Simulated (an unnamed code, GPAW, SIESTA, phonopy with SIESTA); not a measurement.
**KW (Pm-3m): frozen phonons in the unit cell**

Is this structure of KW (Pm-3m) stable at the zone centre, and do the programs agree?

Program: the unnamed code. Level of theory: DFT PBEsol, scalar-relativistic, plane waves, PAW (first level). Results are calculated unless marked as measured.

The structure was built from a prototype and need not be the compound's stable phase.

### 1. Starting point

Symmetry: Pm-3m, No. 221, cubic system. The conventional cell has a = 4.369 Å, b = 4.369 Å, c = 4.369 Å, α = 90.00°, β = 90.00°, γ = 90.00°. Nearest to K lie 8 W at 3.78 Å. W has 8 K at 3.78 Å nearest. Farther neighbours are not listed.

### 2. A probe with smearing

A cheap run with smearing and empty bands tells whether the crystal has a gap, which sets the smearing width and the k meshes later on.

input.yaml reads:

```yaml
crystal:
  lattice:
    - [4.3692414, 0.0, 0.0]
    - [0.0, 4.3692414, 0.0]
    - [0.0, 0.0, 4.3692414]
  atoms:
    - { symbol: K, position: [0.0, 0.0, 0.0] }
    - { symbol: W, position: [0.5, 0.5, 0.5] }
kpoints:
  mp_grid: { grid: [4, 4, 4] }
hamiltonian:
  xc: pbesol
scf:
  occupations: { method: gaussian, width: 0.1 }
output:
  forces: true
  stress: true
  eigenvalues: true
```

Command:

```console
$ dft run input.yaml --threads 2 --pin off --max-ram 5120MiB --backend cpu --events-out ev --progress --plain --runs-dir out
```

Numbers of over 12 decimals in the logs are rounded to 6 here.

What it wrote:

```text
Engine: dft, aarch64-unknown-linux-gnu
Pseudopotentials: kind: paw
Pseudopotential: K, paw, valence charge 9, recommended cutoff 420 eV (normal), K.paw
Pseudopotential: W, paw, valence charge 14, recommended cutoff 420 eV (normal), W.paw
Functional definition: PBEsol
  exchange = pbesol_x
  correlation = pbesol_c
Crystal: 2 atoms, lattice volume = 83.410 Å³
Basis set: ecut = 420 eV, 1647 PW (Γ), exchange–correlation on 60×60×60 points (8 copies of the dense FFT grid, shifted against one another)
Bands: 16, of which v1, the nominal top of the filled ones, is band 12 counted from 1 (11 counted from 0)
Symmetry: 48 space group operations
Space group: Pm-3m (ITA 221), of the structure as read, at distance tolerance 4.4e-5 Å
k-points: 10 of 64
Non-local potential: K, projectors of the file, l = 0: 3, l = 1: 2, l = 2: 2
Non-local potential: W, projectors of the file, l = 0: 3, l = 1: 2, l = 2: 2, l = 3: 1
[...]
E_ewald      = -1628.100379
  E_core_change = 0.329677  (= ΣΔE_core)
  E_smearing   = -0.057749  (= −TS)
  E_closure    = 0.000000  (closes the sum)
  Σ components = -11764.531804   (vs F -11764.531804, Δ=0.00e0)
--- Forces (eV/Å), atoms counted from 1 ---
  atom   1  K     -0.00000000     0.00000000    -0.00000000
  atom   2  W      0.00000000     0.00000000     0.00000000
  max |Σ_I F_I| component: 8.87e-30 eV/Å
--- Stress (GPa, compression-positive) ---
       -6.864629       0.000000       0.000000
        0.000000      -6.864629       0.000000
        0.000000       0.000000      -6.864629
  P = ⅓ Tr σ = -6.8646 GPa (-68.646 kbar)
--- Band table (eV; the first three rows and the last of 10) ---
  k-point 0: bands = [... 8 lower, 0.9600, 3.8996, 3.8996, 4.9430, 4.9430, 4.9430, 9.8105, 9.8105]
  k-point 1: bands = [... 8 lower, 1.4985, 4.0055, 4.1238, 4.7999, 4.7999, 4.9795, 7.1724, 9.6447]
  k-point 2: bands = [... 8 lower, 2.3161, 4.1204, 4.4607, 4.6685, 4.6685, 5.0168, 5.3298, 9.4048]
  k-point 9: bands = [... 8 lower, 4.1764, 4.1764, 4.1764, 5.2643, 5.4017, 5.4017, 6.3775, 6.3775]
[key lines of the parts left out:]
SCF converged after 6 iterations
Free energy (F): -11764.531804 eV
Fermi energy:    4.532133 eV
```

Elapsed: 0.6 s, on 2 threads of Arm Neoverse V2, shared host; peak memory 0.29 GiB; 0.99 s of CPU time.

Numbers from this step:

* pressure: -6.865 GPa
* volume per atom: 41.70 Å³
* gap on the k-mesh: 0 eV

No gap opens on this mesh, so smearing is kept; the start stands at -6.9 GPa.

### 3. Relaxing the cell and atoms

Harmonic phonons need atoms free of forces, and the cell at zero pressure is wanted, so the reference level first brings cell and atoms to rest.

input.yaml, the sections that differ from step 2:

```yaml
kpoints:
  mp_grid: { grid: [10, 10, 10] }
relax:
  adjacent_minimum: "off"
  f_tol: 0.005
  max_steps: 80
  cell: { stress_tol: 0.05 }
# crystal, hamiltonian, scf, output: as in step 2
```

What it wrote:

```text
[...]
Crystal: 2 atoms, lattice volume = 83.410 Å³
Basis set: ecut = 420 eV, 1647 PW (Γ), exchange–correlation on 60×60×60 points (8 copies of the dense FFT grid, shifted against one another)
Bands: 16, of which v1, the nominal top of the filled ones, is band 12 counted from 1 (11 counted from 0)
Symmetry: 48 space group operations
[...]
k-points: 56 of 1000
[...]
SCF iter   1: F=—  HF=-11764.513021 eV  |F-HF|=—  |Δ(HF+E_count)|=         —  Δρ=7.06e-3  dr2=4.04e-2  ethr=1.77e-3  ⟨swp⟩=5.7  Hψ=4957  notcnv=0
[...]
SCF iter   7: F=-11764.506356 eV  HF=-11764.506356 eV  |F-HF|=5.66e-9  |Δ(HF+E_count)|=   2.58e-8  Δρ=3.65e-6  dr2=1.69e-8  ethr=4.35e-10  ⟨swp⟩=4.6  Hψ=3310  notcnv=0
SCF 1 converged in 7 iterations: F = -11764.506356 eV  dr2 = 1.69e-8
[...]
relax step   1: F+E_penalty+E_count = -11764.50635560 eV  Δ(F+E_penalty+E_count) = +0.000e0 eV  max|allowed force component| = 3.517e-30 eV/Å  Δτ_max = 0.0000 Å  P = -6.607 GPa  Ω = 83.410 Å³  (7 SCF iters, dr2 threshold 1.00e-7 eV, accepted)
[...]
relax step   2: F+E_penalty+E_count = -11764.99446901 eV  Δ(F+E_penalty+E_count) = -4.881e-1 eV  max|allowed force component| = 3.155e-30 eV/Å  Δτ_max = 0.0000 Å  P = -7.029 GPa  Ω = 72.033 Å³  energy of the carried Pulay correction = +4.628e-4 eV  (6 SCF iters, dr2 threshold 2.00e-7 eV, accepted)
[...]
relax step   4: F+E_penalty+E_count = -11765.75398221 eV  Δ(F+E_penalty+E_count) = -3.105e-1 eV  max|allowed force component| = 1.078e-29 eV/Å  Δτ_max = 0.0000 Å  P = -3.626 GPa  Ω = 52.096 Å³  energy of the carried Pulay correction = +1.462e-3 eV  (6 SCF iters, dr2 threshold 2.00e-7 eV, accepted)
[...]
relax step   6: F+E_penalty+E_count = -11765.82339794 eV  Δ(F+E_penalty+E_count) = -2.334e-2 eV  max|allowed force component| = 6.820e-30 eV/Å  Δτ_max = 0.0000 Å  P = +0.028 GPa  Ω = 46.485 Å³  energy of the carried Pulay correction = +1.798e-3 eV  (6 SCF iters, dr2 threshold 2.00e-7 eV, accepted)
[...]
relax step   7: F+E_penalty+E_count = -11765.82269906 eV  Δ(F+E_penalty+E_count) = +6.989e-4 eV  max|allowed force component| = 1.316e-29 eV/Å  Δτ_max = 0.0000 Å  P = +0.019 GPa  Ω = 46.485 Å³  stress off target by 1.89e-2 GPa  SCF on the basis re-selected at this cell (its energy is not comparable with the rows above)  (6 SCF iters)
basis re-selected at this cell: Δ(F+E_penalty+E_count) = +6.989e-4 eV, ΔP = -0.009 GPa vs the last step (what re-selecting the basis moved, of the pressure what is left beyond the Pulay correction that the steps carried, after the strain that the cell walked since its last selection, with what the two solves' SCF thresholds leave and, on support functions, any second-order correction that the steps lacked; it is no measure of the basis error at this ecutwfc). The dense FFT grid was sized anew with the basis: this SCF ran on 25×25×25 points, the steps before it on 30×30×30, so part of this shift can come from that change (see relax.cell in the input reference). [rest of the remark cut]
SCF converged after 6 iterations
Free energy (F): -11765.822699 eV
[...]
Internal energy: -11765.796535 eV  (E = F + TS)
E sigma→0 (E₀):  -11765.809617 eV
Entropy (-TS):   -0.026164 eV (-13.082 meV/atom)
Fermi energy:    10.908997 eV
[...]
--- Stress (GPa, compression-positive) ---
        0.018864      -0.000000      -0.000000
       -0.000000       0.018864      -0.000000
       -0.000000      -0.000000       0.018864
  P = ⅓ Tr σ = 0.0189 GPa (0.189 kbar)
--- Band table (eV; the first three rows and the last of 56) ---
  k-point 0: bands = [... 8 lower, 6.0964, 8.9932, 8.9932, 11.7577, 11.7577, 11.7577, 17.5983, 17.5983]
  k-point 1: bands = [... 8 lower, 6.2871, 9.0466, 9.1199, 11.7103, 11.7103, 11.7826, 17.3619, 17.4197]
  k-point 2: bands = [... 8 lower, 6.8199, 9.1944, 9.4645, 11.5924, 11.5924, 11.8493, 16.5225, 16.7825]
  k-point 55: bands = [... 8 lower, 10.5050, 10.5050, 10.5050, 12.6109, 12.6109, 12.6109, 12.9758, 12.9758]
--- Relaxed structure (6 steps of the walk, 6 accepted, 1 SCFs on fresh bases) ---
  F+E_penalty+E_count = -11765.82269906 eV   max|allowed force component| = 1.316e-29 eV/Å   (the final SCF, on the basis selected at the relaxed cell)
  cell:  # Å, volume = 46.4847 Å³
    - [3.595589, 0, 0]
    - [0, 3.595589, 0]
    - [0, 0, 3.595589]
  atoms:
    - { symbol: K, position: [0, 0, 0] }
    - { symbol: W, position: [0.5, 0.5, 0.5] }
```

It took 14 s on 2 threads; peak memory 0.38 GiB.

Step by step:

```tsv
step	energy less that of the first step (eV)	largest force component (eV/Å)	pressure (GPa)	volume (Å³)
1	0.0000	0.0000	-6.61	83.41
2	-0.4881	0.0000	-7.03	72.03
3	-0.9371	0.0000	-6.39	61.53
4	-1.2476	0.0000	-3.63	52.10
5	-1.2937	0.0000	2.79	43.68
6	-1.3170	0.0000	0.03	46.48
7*	-1.3163	0.0000	0.02	46.48
```

Relaxation steps marked * repeat the geometry before them on a plane-wave basis chosen anew for their cell, so energy and pressure can jump there.

Forces are held to the 48 operations that the run works with; a distortion that breaks them can't arise in this run.

```tsv
cell as run	before	after	change
a (Å)	4.369	3.596	-17.7 %
b (Å)	4.369	3.596	-17.7 %
c (Å)	4.369	3.596	-17.7 %
volume (Å³/atom)	41.70	23.24	-44.3 %
```

The relaxed structure:

```xyz
2
Lattice="3.5956 0.0000 0.0000 0.0000 3.5956 0.0000 0.0000 0.0000 3.5956" Properties=species:S:1:pos:R:3 pbc="T T T"
K     0.0000    0.0000    0.0000
W     1.7978    1.7978    1.7978
```

Worked out from the results:

```
pressure        : 0.01886 GPa
volume per atom : 23.24 Å³
```

### 4. Relaxation

The relaxed cell has no gap, so the search is taken up again with smearing on a denser mesh.

input.yaml, the sections that differ from step 3:

```yaml
crystal:
  lattice:
    - [3.595588616, 0.0, 0.0]
    - [0.0, 3.595588616, 0.0]
    - [0.0, 0.0, 3.595588616]
  atoms:
    - { symbol: K, position: [0.0, 0.0, 0.0] }
    - { symbol: W, position: [0.5, 0.5, 0.5] }
kpoints:
  mp_grid: { grid: [12, 12, 12] }
# hamiltonian, scf, output, relax: as in step 3
```

What it wrote:

```text
[...]
Crystal: 2 atoms, lattice volume = 46.485 Å³
Basis set: ecut = 420 eV, 925 PW (Γ), exchange–correlation on 50×50×50 points (8 copies of the dense FFT grid, shifted against one another)
Bands: 16, of which v1, the nominal top of the filled ones, is band 12 counted from 1 (11 counted from 0)
Symmetry: 48 space group operations
[...]
k-points: 84 of 1728
[...]
SCF iter   1: F=—  HF=-11765.826387 eV  |F-HF|=—  |Δ(HF+E_count)|=         —  Δρ=1.06e-2  dr2=2.51e-2  ethr=1.77e-3  ⟨swp⟩=5.3  Hψ=7548  notcnv=0
[...]
SCF iter   6: F=-11765.820939 eV  HF=-11765.820939 eV  |F-HF|=3.86e-10  |Δ(HF+E_count)|=   1.83e-7  Δρ=1.84e-6  dr2=1.03e-9  ethr=4.35e-10  ⟨swp⟩=6.2  Hψ=5761  notcnv=0
SCF 1 converged in 6 iterations: F = -11765.820939 eV  dr2 = 1.03e-9
[...]
relax step   1: F+E_penalty+E_count = -11765.82093938 eV  Δ(F+E_penalty+E_count) = +0.000e0 eV  max|allowed force component| = 2.038e-30 eV/Å  Δτ_max = 0.0000 Å  P = -0.097 GPa  Ω = 46.485 Å³  (6 SCF iters, dr2 threshold 1.00e-7 eV, accepted)
[...]
relax step   2: F+E_penalty+E_count = -11765.82098123 eV  Δ(F+E_penalty+E_count) = -4.185e-5 eV  max|allowed force component| = 1.528e-30 eV/Å  Δτ_max = 0.0000 Å  P = -0.010 GPa  Ω = 46.383 Å³  energy of the carried Pulay correction = +7.975e-6 eV  (6 SCF iters, dr2 threshold 2.36e-8 eV, accepted)
[...]
relax step   3: F+E_penalty+E_count = -11765.82097347 eV  Δ(F+E_penalty+E_count) = +7.762e-6 eV  max|allowed force component| = 5.226e-30 eV/Å  Δτ_max = 0.0000 Å  P = -0.010 GPa  Ω = 46.383 Å³  stress off target by 9.73e-3 GPa  SCF on the basis re-selected at this cell (its energy is not comparable with the rows above)  (7 SCF iters)
[...]
SCF converged after 7 iterations
Free energy (F): -11765.820973 eV
[...]
Internal energy: -11765.796951 eV  (E = F + TS)
E sigma→0 (E₀):  -11765.808962 eV
Entropy (-TS):   -0.024022 eV (-12.011 meV/atom)
Fermi energy:    10.999569 eV
[...]
--- Stress (GPa, compression-positive) ---
       -0.009726       0.000000      -0.000000
       -0.000000      -0.009726       0.000000
       -0.000000       0.000000      -0.009726
  P = ⅓ Tr σ = -0.0097 GPa (-0.097 kbar)
--- Band table (eV; the first three rows and the last of 84) ---
  k-point 0: bands = [... 8 lower, 6.1210, 9.0171, 9.0171, 11.8107, 11.8107, 11.8107, 17.6437, 17.6437]
  k-point 1: bands = [... 8 lower, 6.2546, 9.0546, 9.1063, 11.7771, 11.7771, 11.8283, 17.4757, 17.5327]
  k-point 2: bands = [... 8 lower, 6.6362, 9.1610, 9.3561, 11.6887, 11.6887, 11.8771, 16.9574, 17.0396]
  k-point 83: bands = [... 8 lower, 10.5526, 10.5526, 10.5526, 12.6393, 12.6393, 12.6393, 13.0221, 13.0221]
--- Relaxed structure (2 steps of the walk, 2 accepted, 1 SCFs on fresh bases) ---
[...]
cell:  # Å, volume = 46.3832 Å³
    - [3.592970, 0, 0]
    - [0, 3.592970, 0]
    - [0, 0, 3.592970]
  atoms:
    - { symbol: K, position: [0, 0, 0] }
    - { symbol: W, position: [0.5, 0.5, 0.5] }
```

The job ended after 6.2 s (2 threads; peak memory 0.36 GiB; 12 s of CPU time).

Little changed from the start: no atom moved by 0.005 Å and no cell edge by 0.1 %.

Worked out from the results:

```yaml
pressure: -0.009726 GPa
volume_per_atom: 23.19 Å³
```

### 5. Tight relaxation

Linear response wants forces and stress near zero, so the relaxation is tightened. Mesh or smearing change with it, which can move the cell a little.

input.yaml, the sections that differ from step 4:

```yaml
crystal:
  lattice:
    - [3.5929703495, 0.0, 0.0]
    - [0.0, 3.5929703495, 0.0]
    - [0.0, 0.0, 3.5929703495]
  atoms:
    - { symbol: K, position: [0.0, 0.0, 0.0] }
    - { symbol: W, position: [0.5, 0.5, 0.5] }
scf:
  occupations: { method: methfessel_paxton, width: 0.15 }
relax:
  adjacent_minimum: "off"
  f_tol: 0.001
  max_steps: 60
  cell: { stress_tol: 0.01 }
# kpoints, hamiltonian, output: as in step 4
```

What it wrote:

```text
[...]
Crystal: 2 atoms, lattice volume = 46.383 Å³
Basis set: ecut = 420 eV, 925 PW (Γ), exchange–correlation on 50×50×50 points (8 copies of the dense FFT grid, shifted against one another)
Bands: 16, of which v1, the nominal top of the filled ones, is band 12 counted from 1 (11 counted from 0)
Symmetry: 48 space group operations
[...]
k-points: 84 of 1728
[...]
SCF iter   1: F=—  HF=-11765.813635 eV  |F-HF|=—  |Δ(HF+E_count)|=         —  Δρ=1.09e-2  dr2=2.56e-2  ethr=1.77e-3  ⟨swp⟩=5.2  Hψ=7502  notcnv=0
[...]
SCF iter   6: F=-11765.808168 eV  HF=-11765.808168 eV  |F-HF|=4.49e-10  |Δ(HF+E_count)|=   1.84e-7  S|Δr|=    0.00e0  Δρ=2.00e-6  dr2=1.20e-9  ethr=4.35e-10  ⟨swp⟩=5.8  Hψ=5724  notcnv=0
SCF 1 converged in 6 iterations: F = -11765.808168 eV  dr2 = 1.20e-9
[...]
relax step   1: F+E_penalty+E_count = -11765.80816751 eV  Δ(F+E_penalty+E_count) = +0.000e0 eV  max|allowed force component| = 2.071e-30 eV/Å  Δτ_max = 0.0000 Å  P = -0.109 GPa  Ω = 46.383 Å³  (6 SCF iters, dr2 threshold 1.00e-7 eV, accepted)
[...]
relax step   2: F+E_penalty+E_count = -11765.80821862 eV  Δ(F+E_penalty+E_count) = -5.111e-5 eV  max|allowed force component| = 1.065e-29 eV/Å  Δτ_max = 0.0000 Å  P = -0.010 GPa  Ω = 46.270 Å³  energy of the carried Pulay correction = +8.923e-6 eV  (3 SCF iters, dr2 threshold 2.97e-8 eV, accepted)
[...]
relax step   5: F+E_penalty+E_count = -11765.80820911 eV  Δ(F+E_penalty+E_count) = +6.189e-7 eV  max|allowed force component| = 2.186e-30 eV/Å  Δτ_max = 0.0000 Å  P = +0.000 GPa  Ω = 46.258 Å³  stress off target by 2.54e-5 GPa  SCF on the basis re-selected at this cell (its energy is not comparable with the rows above)  (6 SCF iters)
[...]
SCF converged after 6 iterations
Stability not checked: this state was not tested for a lower state beside it, because cold or Methfessel-Paxton smearing, or corrected tetrahedra, fill the levels in a way that the test cannot read (fill_not_monotonic; see scf.lower_state_search)
Free energy (F): -11765.808209 eV
[...]
Internal energy: -11765.810833 eV  (E = F + TS)
E sigma→0 (E₀):  -11765.808865 eV
Entropy (-TS):   0.002624 eV (1.312 meV/atom)
Fermi energy:    11.040514 eV
[...]
--- Stress (GPa, compression-positive) ---
        0.000025      -0.000000      -0.000000
       -0.000000       0.000025      -0.000000
       -0.000000      -0.000000       0.000025
  P = ⅓ Tr σ = 0.0000 GPa (0.000 kbar)
--- Band table (eV; the first three rows and the last of 84) ---
  k-point 0: bands = [... 8 lower, 6.1551, 9.0462, 9.0462, 11.8517, 11.8517, 11.8517, 17.6882, 17.6882]
  k-point 1: bands = [... 8 lower, 6.2892, 9.0838, 9.1359, 11.8181, 11.8181, 11.8694, 17.5193, 17.5794]
  k-point 2: bands = [... 8 lower, 6.6722, 9.1907, 9.3870, 11.7297, 11.7297, 11.9185, 17.0093, 17.0812]
  k-point 83: bands = [... 8 lower, 10.5928, 10.5928, 10.5928, 12.6771, 12.6771, 12.6771, 13.0681, 13.0681]
--- Relaxed structure (3 steps of the walk, 3 accepted, 2 SCFs on fresh bases) ---
[...]
cell:  # Å, volume = 46.2583 Å³
    - [3.589742, 0, 0]
    - [0, 3.589742, 0.0]
    - [0, 0.0, 3.589742]
  atoms:
    - { symbol: K, position: [0, 0, 0] }
    - { symbol: W, position: [0.5, 0.5, 0.5] }
```

Elapsed: 8.8 s, on 2 threads; peak memory 0.36 GiB.

Little changed from the start: no atom moved by 0.005 Å and no cell edge by 0.1 %.

Numbers from this step:

| Property | Result |
| --- | --- |
| pressure | 2.54e-5 GPa |
| volume per atom | 23.13 Å³ |

The pressure is down to 2.5e-5 GPa, small enough for phonons.

### 6. Linear response in the unnamed code

Linear response needs no supercell and no finite shift, so it serves as the reference.

input.yaml reads:

```yaml
crystal:
  lattice:
    - [3.5897419706, 0.0, 0.0]
    - [0.0, 3.5897419706, 0.0]
    - [0.0, 0.0, 3.5897419706]
  atoms:
    - { symbol: K, position: [0.0, 0.0, 0.0] }
    - { symbol: W, position: [0.5, 0.5, 0.5] }
kpoints:
  mp_grid: { grid: [12, 12, 12] }
hamiltonian:
  xc: pbesol
scf:
  occupations: { method: fermi_dirac, width: 0.1 }
output:
  eigenvalues: true
phonons:
  method: dfpt
```

What it wrote:

```text
[...]
Crystal: 2 atoms, lattice volume = 46.258 Å³
Basis set: ecut = 420 eV, 895 PW (Γ), exchange–correlation on 48×48×48 points (8 copies of the dense FFT grid, shifted against one another)
Bands: 16, of which v1, the nominal top of the filled ones, is band 12 counted from 1 (11 counted from 0)
Symmetry: 48 space group operations
k-points: 196 of 1728 (irreducible under 8 space group operations, time reversal used)
[...]
SCF iter   1: F=—  HF=-11765.895210 eV  |F-HF|=—  |Δ(HF+E_count)|=         —  Δρ=9.44e-3  dr2=2.22e-2  ethr=1.77e-3  ⟨swp⟩=5.3  Hψ=17635  notcnv=0
[...]
SCF iter   8: F=-11765.889908 eV  HF=-11765.889908 eV  |F-HF|=7.28e-12  |Δ(HF+E_count)|=  1.46e-11  Δρ=9.33e-8  dr2=3.11e-12  ethr=1.00e-12  ⟨swp⟩=5.6  Hψ=12831  notcnv=0
SCF 1 converged in 8 iterations: F = -11765.889908 eV  dr2 = 3.11e-12
[...]
DFPT response loops at Γ: preconditioner auto → Kerker (q_TF=auto, 2.428 Å⁻¹) (partly filled bands, converged f_vac=0.000); β = 1.00, the filter's whole step (`scf.mixing.beta` (0.50) is not read by the response loops under this deck's `scf.mixing.preconditioner`; to damp them name `kerker` or `kerker_dos`, under which they read `scf.mixing.beta`, and type it under 1.00, their step now; both keys bind the ground state too); Broyden in place of MSR1
SCF converged after 8 iterations
Free energy (F): -11765.889908 eV
[...]
Internal energy: -11765.728773 eV  (E = F + TS)
E sigma→0 (E₀):  -11765.809341 eV
Entropy (-TS):   -0.161135 eV (-80.568 meV/atom)
Fermi energy:    11.028256 eV
[...]
--- Band table (eV; the first three rows and the last of 196) ---
  k-point 0: bands = [... 8 lower, 6.1577, 9.0521, 9.0521, 11.8552, 11.8552, 11.8552, 17.6848, 17.6848]
  k-point 1: bands = [... 8 lower, 6.2918, 9.0897, 9.1417, 11.8215, 11.8215, 11.8729, 17.5159, 17.5770]
  k-point 2: bands = [... 8 lower, 6.6746, 9.1968, 9.3927, 11.7331, 11.7331, 11.9220, 17.0095, 17.0777]
  k-point 195: bands = [... 8 lower, 10.5953, 10.5953, 10.5953, 12.6785, 12.6785, 12.6785, 13.0763, 13.0763]
--- Phonons (Γ-DFPT): 2 representative perturbations + reference, on 196 of 1728 k-points (Σ response iterations 6) ---
  k mesh reduced under 8 symmetry operations, with k and −k counted as one. Each operation leaves every solved perturbation unchanged. A smaller set is not used because it would not reduce the number of displacements times k-points to solve
  ASR residual: 8.428e-4 → 0.000e0 eV/Å²; symmetrization residual: 7.226e-6 eV/Å²
  ASR residual per site (eV/Å²): 1.22e-4 8.43e-4
  Γ frequencies (cm⁻¹): 0.00 0.00 0.00 191.99 191.99 191.99
  non-analytic LO–TO correction: not included (Born effective charges unavailable; polar crystals: no LO–TO splitting at Γ)
```

The job ended after 17 s (2 threads; peak memory 0.67 GiB).

Numbers from this step:

```
sum-rule residual before enforcement             : 8.43e-4 eV/Å²
highest optical zone-centre mode (no LO-TO term) : 192.0 cm⁻¹
lowest optical zone-centre mode                  : 192.0 cm⁻¹
```

No LO-TO term; unit eigenvectors of the mass-weighted matrix. Modes at Γ, with each element's share of the kinetic energy:

```tsv
mode	frequency (cm⁻¹)	symmetry	K %	W %
1	0.0	T1u	18	82
2	0.0	T1u	18	82
3	0.0	T1u	18	82
4	192.0	T1u	82	18
5	192.0	T1u	82	18
6	192.0	T1u	82	18
```

Displacements in mode 5 (192.0 cm⁻¹), the largest set to 1:
```
K1   0.00  0.33  1.00
W2   0.00 -0.07 -0.21
```

The lowest optical mode at Γ lies at 192 cm⁻¹.

(Continued in part 2 of 2.)

[Host names and launcher messages were left out of these logs when they were recorded.]

[Logs are printed without paths, hosts, clocks, repeated set-up lines and the standing remarks that a program may print on its own settings, such as how far it seeks lower states.]

[Hosts, paths, dates, database ids (printed as entryN), source tags and the programs' standing remarks are cut or masked in the printed files.]
